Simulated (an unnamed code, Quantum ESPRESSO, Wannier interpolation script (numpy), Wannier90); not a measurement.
# Do two codes agree on the Hall response of 1T HfTe2 monolayer?, part 3 of 3

Aim: run one cell of 1T HfTe2 monolayer through two programs and see how far the Hall conductivities agree.

unnamed code, and Quantum ESPRESSO with Wannier90; PBE, plane waves, spinors with spin–orbit coupling; Wannier interpolation.

So far. Step 7 (Berry-phase sums): On the meshes from coarse to fine the spin Hall component z:xy at 100 K reads 0.031, 0.044 and 0.039 (hbar/e) e²/h. The value is small, and the last step changes it by about 0.005. Step 8 (SCF on spinors, Quantum ESPRESSO): The run, held to time reversal, converged; its Fermi energy lies at 1.23 eV on this program's zero.

## 12. Sums over the zone

Level of this step: Wannier interpolation of PBE plane-wave DFT on spinors with spin-orbit coupling, PseudoDojo norm-conserving fully relativistic potentials; rigid bands, intrinsic parts (Wannier interpolation script (numpy)).

The same sums are made on Wannier90's model.

A script takes Wannier90's subspace and gauge as they are, with no iterations of its own, and reads the exact spin matrices. Pairs of states closer than 0.02 eV are damped in the spin and orbital sums (the key broadening serves the optics alone). Meshes are rounded to multiples of the Wannier mesh, and the results are averaged over the point group, which imposes its zeros and equalities. The cell holds 16.6 Å along the normal, vacuum included. Logs give S/cm of that cell; tables and results give the sheet's conductance, and components with a current or field along the normal have no meaning.

File berry.in:

```
seed = w
model = wannier90
reduce_mesh = true
fermi_energy = 1.23181
temperature = 100
threads = 4
electrons = 16
meshes = 48 48 1  100 100 1  152 152 1
outer_window = -10.91 18.11
frozen_window = -10.91 4.23
broadening = 0.2
filled_bands = 16
```

On the command line:

```sh
python berry.py berry.in
```

Log:

```text
Wannier interpolation of Berry-phase quantities

 bands 94, functions 28, k-points 16 (4 4 1), neighbours 8
 states in the outer window: 84 to 92; frozen: 22 to 22
 subspace: Omega_I = 44.3485 A^2 [...]; least singular value of the projections 3.03e-01; [...]; share on the trial orbitals 0.9382
 total spread 58.5324 A^2
   n      centre (A)                     spread (A^2)
   1    0.0000    0.0000    8.3050     2.6216
   2    0.0000    0.0000    8.3050     2.6216
   3    0.0000    0.0000    8.3050     2.4057
   4    0.0000    0.0000    8.3050     2.4057
   5    0.0000    0.0000    8.3050     1.6601
   6    0.0000    0.0000    8.3050     1.6601
[...]
sums are averaged over 24 operations of the point group (12 with time reversal)
 Fermi level of the model for 16 electrons at 100 K: 1.2939 eV (+62 meV from the typed one)
 model ready after 1 s

 anomalous Hall conductivity at the Fermi level (S/cm)
   mesh            T = 0: yz          zx          xy    |  T: yz          zx          xy       seconds   points summed
   48   48    1          0.0         0.0         0.0  |         0.0         0.0         0.0       0.8      2304
  100  100    1          0.0         0.0         0.0  |         0.0         0.0         0.0       0.4      1040
  152  152    1          0.0         0.0         0.0  |         0.0         0.0         0.0       0.7      2240
 mesh 48 48 1: spin Hall z:xy x:yz y:zx       3.5       0.7       2.7; orbital    -138.7      39.1    -406.5; Nernst   0.000   0.000   0.000
 mesh 100 100 1: spin Hall z:xy x:yz y:zx       6.5       0.6       2.6; orbital    -135.8      39.4    -405.6; Nernst   0.000   0.000   0.000
 mesh 152 152 1: spin Hall z:xy x:yz y:zx       5.7       0.6       2.6; orbital    -136.3      39.3    -405.4; Nernst   0.000   0.000   0.000
 largest part removed by the averaging on the shifted mesh 48 48 1 (noise of model and mesh): ahc 0, shc 1, ohc 2

 at the Fermi level, T = 100 K: states below 16.001, density of states 1.092 /eV a cell
[...]
plasma energies xx yy zz (eV):    1.551    1.551    0.000
[...]
spin Hall conductivity ((hbar/e) S/cm); rows current, columns field
   x        24.4        0.0        0.0
             0.0      -24.4        0.6
             0.0       -2.6        0.0
   y         0.0      -24.4       -0.6
           -24.4        0.0        0.0
             2.6        0.0        0.0
   z         0.0        5.7        0.0
            -5.7        0.0        0.0
             0.0        0.0        0.0
 orbital (atom-centred) Hall conductivity ((hbar/e) S/cm); rows current, columns field
   x      -233.1        0.0        0.0
             0.0      233.1       39.3
             0.0      405.4        0.0
   y         0.0      233.1      -39.3
           233.1        0.0        0.0
          -405.4        0.0        0.0
   z         0.0     -136.3        0.0
           136.3        0.0        0.0
             0.0        0.0        0.0
[...]
hybrid Wannier centres of the lowest 16 bands of the model
   normal  place   least direct gap (eV)   Z2
   b3      0.0          0.132                  0

 done after 3 s
```

The job ended after 3.2 s (4 threads of Arm Neoverse V2, shared host; peak memory 0.15 GiB).

Counting electrons on the dense mesh moves the Fermi energy by +62 meV from the typed one; the mesh and smearing of the self-consistent run and the miss of the model all enter. All sums of the script use the moved value.

The model follows the run's bands within 1.5 eV of the Fermi energy to 22 meV r.m.s. and 94 meV at worst, inside the 50 and 400 meV that were set as limits.

On the meshes from coarse to fine the spin Hall component z:xy at 100 K reads 0.015, 0.028 and 0.024 (hbar/e) e²/h. The value is small, and the last step changes it by about 0.003.

The flow of the hybrid Wannier centres of the lowest 16 bands gives Z₂ = 0; the Fermi energy cuts bands, so no quantised response follows.

## 13. The two chains compared

Potentials: PAW in the unnamed code, norm-conserving in Quantum ESPRESSO. Cutoffs 420 and 925.2 eV, self-consistent meshes 6×6×1 and 6×6×1, smearing 0.05 and 0.05 eV.

```csv
quantity,unnamed code,Quantum ESPRESSO
spin Hall conductivity ((hbar/e) e²/h),0.039,0.024
"miss along the path near the Fermi energy, r.m.s. (eV)",0.01787,0.0219
```

The runs together. The spin Hall conductivity by shift of the Fermi energy, zero at the neutral filling; values in (hbar/e) e²/h:

| shift of the Fermi energy (eV) | unnamed code | Quantum ESPRESSO |
| --- | --- | --- |
| -1.50 | 0.242 | 0.206 |
| -1.40 | 0.306 | 0.265 |
| -1.30 | 0.321 | 0.288 |
| -1.20 | 0.323 | 0.304 |
| -1.10 | 0.317 | 0.311 |
| -1.00 | 0.362 | 0.348 |
| -0.90 | 0.404 | 0.382 |
| -0.80 | 0.438 | 0.425 |
| -0.65 | 0.457 | 0.465 |
| -0.55 | 0.442 | 0.466 |
| -0.45 | 0.415 | 0.447 |
| -0.35 | 0.379 | 0.405 |
| -0.25 | 0.321 | 0.335 |
| -0.15 | 0.24 | 0.238 |
| -0.05 | 0.121 | 0.101 |
| 0.00 | 0.039 | 0.024 |
| 0.05 | -0.027 | -0.039 |
| 0.15 | -0.137 | -0.145 |
| 0.25 | -0.219 | -0.22 |
| 0.35 | -0.266 | -0.26 |
| 0.45 | -0.28 | -0.264 |
| 0.55 | -0.241 | -0.195 |
| 0.65 | -0.121 | -0.108 |
| 0.80 | -0.332 | -0.334 |
| 0.90 | -0.499 | -0.505 |
| 1.00 | -0.372 | -0.391 |
| 1.10 | -0.329 | -0.351 |
| 1.20 | -0.332 | -0.356 |
| 1.30 | -0.289 | -0.317 |
| 1.40 | -0.22 | -0.251 |
| 1.50 | -0.048 | -0.063 |

## 14. Outcome

| Property | Result |
| --- | --- |
| spin Hall conductivity, the unnamed code | 0.039 (hbar/e) e²/h |
| spin Hall conductivity, Quantum ESPRESSO | 0.024 (hbar/e) e²/h |
| Z₂ index of the sheet | 0 |

**Reading.** At the Fermi energy the spin Hall values are small in both programs, 0.039 and 0.024. The flow of the hybrid Wannier centres of the lowest 16 bands gives Z₂ = 0; the Fermi energy cuts bands, so no quantised response follows. Over the scan the two curves (z:xy) lie furthest apart at a shift of 0.60 eV (-0.162 against -0.11), which is 10 % of the larger curve's peak. Both models are summed by one script on like meshes, so this tests the states and the Wannier functions, not the sum. The spin operators differ too: projected for the unnamed code, exact for Quantum ESPRESSO. The orbital Hall values in the logs, -0.479 and -0.584, use the same shells but different trial orbitals. Only the intrinsic part is computed; wherever there are carriers, scattering adds side-jump and skew parts of either sign.

[Logs and program files are shortened in this print: banners, set-up blocks, solver, clock and traceback lines can be left out without a mark of their own.]

[Logs are printed without paths, hosts, clocks, repeated set-up lines and the standing remarks that a program may print on its own settings, such as how far it seeks lower states.]

[Hosts, paths, dates, database ids (printed as entryN), source tags and the programs' standing remarks are cut or masked in the printed files.]

[Where a cell is said to come from a database of computed structures, the database is the Materials Project.]

[Lattice constants of own cells that a recipe calls measured were typed without a cited source.]

[This study's Quantum ESPRESSO runs used version 7.5.]
